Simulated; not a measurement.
## 2H-LaI2 monolayer in a perpendicular field

Wanted: the out-of-plane response of the 2H-LaI2 monolayer. A positive field points along +c.

Program: an electronic-structure code. Level of theory: plane-wave DFT, PBE-D3(BJ), built-in PAW. Results are calculated unless marked as measured.

Report form: the programs' logs are mostly left out.

## Step 1: Set-up

The cell holds 3 atoms: 2 I and 1 La. Cell: a = 4.442 Å, b = 4.442 Å, c = 39.793 Å, α = 90.0°, β = 90.0°, γ = 120.0°. Vacuum lies along c.

## Step 2: Relaxing the slab

The starting cell is a guess, so the in-plane lattice and the atoms are relaxed first, with the slab cut off from its images along the normal.

File input.yaml:

```yaml
crystal:
  lattice:
    - [4.441932, 0.0, 0.0]
    - [-2.220966, 3.8468259539, 0.0]
    - [0.0, 0.0, 39.7926448909]
  atoms:
    - { symbol: I, position: [0.3333333333, 0.6666666667, 0.444805819] }
    - { symbol: La, position: [0.0, 0.0, 0.5], spin: 1.0 }
    - { symbol: I, position: [0.3333333333, 0.6666666667, 0.555194181] }
  periodic: [true, true, false]
magnetization:
  spin_polarized: true
kpoints:
  mp_grid: { grid: [12, 12, 1] }
hamiltonian:
  xc: pbe
  dispersion: d3bj
scf:
  occupations: { method: fermi_dirac, width: 0.05 }
  convergence: { dr2_threshold: 1.0e-09 }
relax:
  f_tol: 0.004
  max_steps: 90
  cell: {}
output:
  write_potential: true
  write_density: true
  volumetric_format: npy
```

On the command line:

```
dft run input.yaml --threads 4 --pin off --max-ram 6144MiB --backend cpu --events-out ev --progress --plain --runs-dir out
```

Elapsed: 1.9 min, on 4 threads of Intel Xeon Platinum 8488C (Sapphire Rapids), shared host; peak memory 1.4 GiB; 7.2 min of CPU time.

Relaxation path:

```csv
step,energy less that of the first step (eV),largest force component (eV/Å),volume (Å³)
1,0.0000,0.5986,679.95
2,-0.1309,0.0419,661.73
3,-0.1554,0.0733,643.11
4,-0.1676,0.0071,619.16
5,-0.1677,0.0000,621.53
6*,-0.1669,0.0000,621.53
```

Relaxation steps marked * repeat the geometry before them on a plane-wave basis chosen anew for their cell, so energy and pressure can jump there.

The run keeps the 12 symmetry operations that it works with, so distortions that break them were not tested.

```csv
cell as run,before,after,change
a (Å),4.442,4.247,-4.4 %
b (Å),4.442,4.247,-4.4 %
```

The atoms that moved most (Å, along periodic axes as changes of fractional coordinates times the final cell, across vacuum about the mean position):

```csv
atom,dx,dy,dz,length
I3,0.000,0.000,-0.070,0.070
I1,0.000,0.000,0.070,0.070
```

Final coordinates:

```cif
data_structure
_symmetry_space_group_name_H-M 'P 1'
_symmetry_Int_Tables_number 1
_cell_length_a 4.2468
_cell_length_b 4.2468
_cell_length_c 39.7926
_cell_angle_alpha 90.000
_cell_angle_beta 90.000
_cell_angle_gamma 120.000
_cell_volume 621.53
loop_
_atom_site_label
_atom_site_type_symbol
_atom_site_fract_x
_atom_site_fract_y
_atom_site_fract_z
_atom_site_occupancy
I1 I 0.33333 0.66667 0.44656 1
La2 La 0.00000 0.00000 0.50000 1
I3 I 0.33333 0.66667 0.55344 1
```

This step gave:

```yaml
energy_at_zero_smearing: -21280.9434 eV
total_moment: 0.9969 μB
site_moments: 0.01092, 0.3792, 0.01092 μB
```

Site moment by atom:

```csv
atom,site moment (μB)
I1,0.011
La2,0.379
I3,0.011
```

The lattice constant a goes from 4.442 to 4.247 Å.

## Step 3: Single point, field 0

A sawtooth potential applies the field, turning back in the middle of the vacuum. With the dipole correction the typed value is the field outside the slab. The induced dipole is small, so the SCF threshold is tight.

The cell differs from the one that the last finished run ended in (c 39.793 → 22.253 Å).

File input.yaml:

```yaml
crystal:
  lattice:
    - [4.2468110401, 0.0, 0.0]
    - [-2.12340552, 3.6778462458, 0.0]
    - [0.0, 0.0, 22.252927712]
  atoms:
    - { symbol: I, position: [0.3333333333, 0.6666666667, 0.4044411646], spin: 0.01 }
    - { symbol: La, position: [0.0, 0.0, 0.5], spin: 0.38 }
    - { symbol: I, position: [0.3333333333, 0.6666666667, 0.5955588354], spin: 0.01 }
magnetization:
  spin_polarized: true
kpoints:
  mp_grid: { grid: [12, 12, 1] }
  band_path:
    path: [[0, 0, 0], [0.5, 0, 0], [0.33333333, 0.33333333, 0], [0, 0, 0]]
    npoints: 16
hamiltonian:
  xc: pbe
  dispersion: d3bj
scf:
  occupations: { method: fermi_dirac, width: 0.02585 }
  convergence: { dr2_threshold: 1.0e-10 }
efield:
  axis: 3
  dipole_correction: true
  ramp_position: 0.97
  ramp_width: 0.06
  amplitude: 0
output:
  dos: { projected: true, e_range: [-6, 5] }
  write_potential: true
  write_density: true
  volumetric_format: npy
  elf: true
```

Wall time 19 s (4 threads); peak memory 0.94 GiB.

This step gave:

| Quantity | Value |
| --- | --- |
| total moment | 0.9999 μB |
| site moments | 0.01097, 0.3804, 0.01097 μB |
| dipole along the normal | 3.15e-6 e·Å |
| gap along the path | 0.3586 eV |
| ionisation energy, upper face | 3.914 eV |
| electron affinity, upper face | 3.555 eV |
| gap, the smaller of path and mesh | 0.3586 eV |

Running mean over a fixed 2.5 Å (it still follows the layers) of the planar mean; the ramp of the sawtooth is left out. The electron's electrostatic potential energy less the Fermi level by z:

```csv
z (Å),electron's electrostatic potential energy less the Fermi level (eV)
3.0,3.76
3.5,3.76
4.0,3.76
4.5,3.76
5.0,3.75
5.5,3.75
6.0,3.72
6.5,3.59
7.0,3.02
7.5,1.87
8.0,0.670
8.5,-0.695
9.0,-1.91
9.5,-3.46
10.0,-4.98
10.5,-6.25
11.0,-6.43
11.5,-6.46
12.0,-5.71
12.5,-4.25
13.0,-2.65
13.5,-1.32
14.0,-0.0171
14.5,1.27
15.0,2.46
15.5,3.39
16.0,3.68
16.5,3.74
17.0,3.75
17.5,3.76
18.0,3.76
18.5,3.76
19.0,3.76
```

The density of states has structure finer than the step of the table below, so its rows give means over 0.2 eV, whole bins alone (the curve runs from -6 to 0.78 eV). Peaks (eV: height): total -4.73: 9.52, -4.65: 10.1, -4.26: 11.3, -4.13: 8.01, -3.90: 8.49, -3.55: 9.96, -3.19: 11.2; up -4.73: 5.67, -4.32: 5.46, -4.21: 6.64, -3.96: 4.47, -3.60: 5.85, -3.19: 6.39, 0.73: 6.81; down -4.65: 7.62, -4.26: 5.73, -4.13: 7.06, -3.90: 5.06, -3.55: 6.13, -3.16: 5.10, 0.51: 4.45.

The density of states by energy, zero at the Fermi level of the run, which the smearing sets inside the gap; means over each step; values in states/eV a cell:

```csv
energy (eV),total,up,down
-5.4,0,0,0
-5.2,0.368,0.368,0
-5.0,2.34,1.56,0.778
-4.8,5.99,3.67,2.32
-4.6,6.36,1.99,4.37
-4.4,3.71,2.49,1.22
-4.2,7.94,3.35,4.59
-4.0,3.92,2.27,1.64
-3.8,6.28,2.96,3.32
-3.6,7.78,3.83,3.95
-3.4,6.44,3.20,3.25
-3.2,8.22,4.05,4.17
-3.0,1.29,0.262,1.03
-2.8,0,0,0
-2.6,0,0,0
-2.4,0,0,0
-2.2,0,0,0
-2.0,0,0,0
-1.8,0,0,0
-1.6,0,0,0
-1.4,0,0,0
-1.2,0,0,0
-1.0,0,0,0
-0.8,0.0923,0.0923,0
-0.6,3.05,3.05,0
-0.4,1.46,1.46,0
-0.2,0.269,0.269,0
0.0,0,0,0
0.2,1.07,0,1.07
0.4,2.85,0.00709,2.85
0.6,2.72,1.78,0.933
```

Projected DOS per atom over height of the atomic layer and energy from the Fermi level. Layers: I La I from below.

Ten even steps from '_' (0.00 states/eV) to '@' (3.24 states/eV), each cell a mean:
```
__@@__
__++__
______
__::__
__++__
______
______
______
______
______
______
______
**..**
@@..@@
%%::%%
**::**
##--##
##--##
--::--
______
______
______
```
Columns: height of the atomic layer (Å) from 9 to 13.3; rows upwards: energy from the Fermi level (eV) from -5.96 to 0.7.

Projected DOS per atom, spin up over height of the atomic layer and energy from the Fermi level. Layers: I La I from below.

Values in states/eV, 22 rows by 3 columns, each cell a mean:
```
0.06 2.03 0.06
0.00 0.00 0.00
0.00 0.01 0.00
0.05 0.90 0.05
0.10 1.90 0.10
0.00 0.00 0.00
0.00 0.00 0.00
0.00 0.00 0.00
0.00 0.00 0.00
0.00 0.00 0.00
0.00 0.00 0.00
0.00 0.00 0.00
0.91 0.23 0.91
1.61 0.31 1.61
1.49 0.44 1.49
0.91 0.30 0.91
1.34 0.58 1.34
1.07 0.54 1.07
0.79 0.50 0.79
0.12 0.08 0.12
0.00 0.00 0.00
0.00 0.00 0.00
```
Columns: height of the atomic layer (Å) from 9 to 13.3; rows upwards: energy from the Fermi level (eV) from -5.96 to 0.7.

Projected DOS per atom, spin down over height of the atomic layer and energy from the Fermi level. Layers: I La I from below.

Ten even steps from '0' (0.00 states/eV) to '9' (1.74 states/eV), each cell a mean:
```
060
090
000
000
000
000
000
000
000
000
000
000
717
919
828
626
626
838
212
000
000
000
```
Columns: height of the atomic layer (Å) from 9 to 13.3; rows upwards: energy from the Fermi level (eV) from -5.96 to 0.7.

Deep bands are left out, so band numbers here count from the lowest band kept and differ from the log's. The electronic bands at the labelled points (eV, zero at the Fermi level of the run, which the smearing sets inside the gap; # counts the bands kept):

```csv
point,up #7,up #8,up #9,up #10,down #7,down #8,down #9,down #10
Γ,-0.29,0.49,0.89,0.89,0.50,0.83,1.10,1.10
halfway,-0.59,0.68,0.82,0.91,0.35,0.90,1.04,1.04
M,-0.69,0.76,0.81,0.85,0.20,0.92,1.03,1.04
halfway,-0.46,0.77,0.84,0.87,0.47,0.99,1.01,1.02
K,-0.16,0.66,0.84,0.95,0.81,0.93,0.99,1.04
halfway,-0.59,0.68,0.82,0.91,0.39,0.89,1.02,1.04
Γ,-0.29,0.49,0.89,0.89,0.50,0.83,1.10,1.10
```

Spin density in the ca plane at fractional y = 0.667, with atoms of I within 0.2 Å of it.

Ten even steps from '0' (-0.003 e/Å³) to '9' (0.066 e/Å³), each cell a mean:
```
00000000000000000000001368631100000000000000
00000000000000000000011379731100000000000000
00000000000000000000001368631100000000000000
00000000000000000000001245421000000000000000
00000000000000000000000123211000000000000000
00000000000000000000000011100000000000000000
00000000000000001100000000000000001000000000
00000000000000001100000000000000001000000000
00000000000000000000000011100000000000000000
00000000000000000000000122210000000000000000
00000000000000000000001245421000000000000000
```
Columns run along c (16.0 Å, from fractional 0.09 to 0.81 of the cell), rows up along a (4.2 Å). Atoms in or near the plane, at fractional coordinates: I at (0.40, 0.33), I at (0.60, 0.33).

ELF in the ca plane at fractional y = 0.667, with atoms of I within 0.2 Å of it. It is the smooth field of the valence electrons, not physical close to the nuclei.

Ten even steps from '0' (0.00) to '9' (0.79), each cell a mean:
```
00000000000000001344421145411244432100000000
00000000000000000000000257620000000000000000
00000000000000001233320146410133321000000000
00000000000000146889873112213689886420000000
00000000000002479998898310137988899752000000
00000000000013699876678721268765789974100000
00000000000014799843368841378633379984200000
00000000000024799843368841378633379985200000
00000000000013699875578731268765689974100000
00000000000002579988888410138988899852100000
00000000000000247899984112114799987521000000
```
Columns run along c (16.0 Å, from fractional 0.09 to 0.81 of the cell), rows up along a (4.2 Å). Atoms in or near the plane, at fractional coordinates: I at (0.40, 0.33), I at (0.60, 0.33).

Electrostatic potential energy in the ca plane at fractional y = 0.667, with atoms of I within 0.2 Å of it. With pseudopotentials it is smooth inside the atoms' cores, unlike the true potential.

Values in eV, 6 rows by 16 columns, each cell a mean:
```
  4   4   4   4   4   4   3   2  -3  -7   0   3   4   4   4   4
  4   4   4   4   4   4   3   1  -2  -5   0   2   4   4   4   4
  4   4   4   4   4   3  -7 -11  -1   0  -4 -13  -1   4   4   4
  4   4   4   4   4   2 -11  -7  -4   2 -11  -2  -9   4   4   4
  4   4   4   4   4   2 -12 -11  -3   1 -10  -8  -8   4   4   4
  4   4   4   4   4   4  -3  -6  -1  -2  -2  -7   1   4   4   4
```
Columns run along c (16.0 Å, from fractional 0.09 to 0.81 of the cell; values clipped at the 3rd and 97th percentile), rows up along a (4.2 Å). Atoms in or near the plane, at fractional coordinates: I at (0.40, 0.33), I at (0.60, 0.33).

The gap is 0.36 eV, with the valence edge 3.91 eV and the conduction edge 3.56 eV under the upper vacuum level. Spin-orbit coupling, left out in this run, matters for the bands of elements this heavy.

## Step 4: Atoms held, field 0.1 V/Å

Edit input.yaml of step 3 so:

```diff
@@ -27,5 +27,4 @@
   ramp_width: 0.06
-  amplitude: 0
+  amplitude: 0.1
 output:
-  dos: { projected: true, e_range: [-6, 5] }
   write_potential: true
@@ -33,2 +32 @@
   volumetric_format: npy
-  elf: true
```

Elapsed: 20 s, on 4 threads; peak memory 0.94 GiB; 74 s of CPU time.

The dipole is 0.0528 e·Å, and the gap 0.359 eV.

## Step 5: Single point, field -0.1 V/Å

Edit input.yaml of step 4 so:

```diff
@@ -27,3 +27,3 @@
   ramp_width: 0.06
-  amplitude: 0.1
+  amplitude: -0.1
 output:
```

It took 20 s on 4 threads; peak memory 0.92 GiB; 75 s of CPU time.

The dipole is -0.0528 e·Å, and the gap 0.359 eV.

## Step 6: Response, atoms held

This step: plane-wave DFT, PBE-D3(BJ), built-in PAW; response to a field along the normal, atoms held.

The dipoles give the slope, and the difference of two potentials shows where the field is screened.

This step gave:

```
equivalent conductor thickness p/(ε₀AE) : 6.122 Å
distance between the outer atoms        : 4.253 Å
```

Table of dipole of the cell by applied field:

```csv
applied field (V/Å),dipole of the cell (e·Å)
-0.1000,-0.0528
0.0000,3.2e-6
0.1000,0.0528
```

The total moment stays at 1.000 μB for applied field from -0.1 to 0.1 V/Å.

Local field over the applied field, running mean. From the potentials at -0.1 and 0.1 V/Å; running mean over 2.5 Å. The local field over applied field by z:

z (Å), local field over applied field and a bar from the least value:
```
      4.5      0.998 ##############################
      5.0      0.995 ##############################
      5.5      0.986 ##############################
      6.0      0.961 #############################
      6.5      0.901 ###########################
      7.0      0.787 #######################
      7.5      0.630 ##################
      8.0      0.458 ############
      8.5      0.297 ######
      9.0      0.177 ##
      9.5      0.121 
     10.0      0.107 
     10.5      0.116 
     11.0      0.128 #
     11.5      0.124 #
     12.0      0.109 
     12.5      0.111 
     13.0      0.141 #
     13.5      0.228 ####
     14.0      0.374 #########
     14.5      0.544 ###############
     15.0      0.711 ####################
     15.5      0.850 #########################
     16.0      0.937 ############################
     16.5      0.976 #############################
     17.0      0.992 ##############################
     17.5      0.997 ##############################
     18.0      0.999 ##############################
```

Electrons, planar mean, per unit field. Induced electron density against z:

z (Å), induced electron density (e/Å³ per V/Å) and a bar from the least value:
```
     4.01    0.00000 ###############
     4.45    0.00001 ###############
     4.75    0.00001 ###############
     5.19    0.00003 ###############
     5.49    0.00006 ###############
     5.93    0.00016 ################
     6.38    0.00039 #################
     6.68    0.00070 ##################
     7.12    0.00156 ######################
     7.42    0.00242 ##########################
     7.86    0.00341 ##############################
     8.31    0.00221 #########################
     8.60    0.00135 #####################
     9.05    0.00059 ##################
     9.35    0.00004 ###############
     9.79   -0.00037 #############
    10.24   -0.00069 ############
    10.53   -0.00017 ##############
    10.98    0.00044 #################
    11.27   -0.00044 #############
    11.72    0.00017 ################
    12.02    0.00069 ##################
    12.46    0.00037 #################
    12.91   -0.00004 ###############
    13.20   -0.00059 ############
    13.65   -0.00135 #########
    13.95   -0.00221 #####
    14.39   -0.00341 
    14.84   -0.00242 ####
    15.13   -0.00156 ########
    15.58   -0.00070 ############
    15.87   -0.00039 #############
    16.32   -0.00016 ##############
    16.76   -0.00006 ###############
    17.06   -0.00003 ###############
    17.51   -0.00001 ###############
    17.80   -0.00001 ###############
    18.25    0.00000 ###############
```

By hand: between -0.1 and 0.1 V/Å the dipole changes by 0.1057 e·Å, a slope of 0.5285 e·Å²/V. A perfect conductor of thickness t has p = ε₀AEt, so t = 180.95 × 0.5285 / 15.619 = 6.12 Å (e/ε₀ = 180.95 V·Å, A in Å²).

The induced dipole is that of a conductor 6.12 Å thick.

## Step 7: What came out

- gap without field: 0.359 eV
- ionisation energy, upper face: 3.91 eV
- electron affinity, upper face: 3.56 eV
- equivalent conductor thickness, atoms held: 6.12 Å

What this shows: The induced dipole equals that of a perfect conductor 6.12 Å thick, while the outer atoms lie 4.25 Å apart; an out-of-plane ε follows only once a thickness t is chosen, by 1 − 1/ε = 6.12 Å / t. The gap stays within 0.01 eV of 0.36 eV over the fields run, up to 0.1 V/Å in size. Semilocal functionals give gaps that are too small, and excitons are not included. The magnetic order is the one reached from the typed start; other orders were not compared. Spin-orbit coupling is left out, which matters for the bands of elements this heavy.

[Logs are printed without paths, hosts, clocks, repeated set-up lines and the standing remarks that a program may print on its own settings, such as how far it seeks lower states.]

[Hosts, paths, dates, database ids (printed as entryN), source tags and the programs' standing remarks are cut or masked in the printed files.]

[Maps of the electrostatic potential energy from the program leave out the sawtooth potential of an applied field or a dipole correction, so their vacuum need not be flat; planar profiles and work functions include it.]
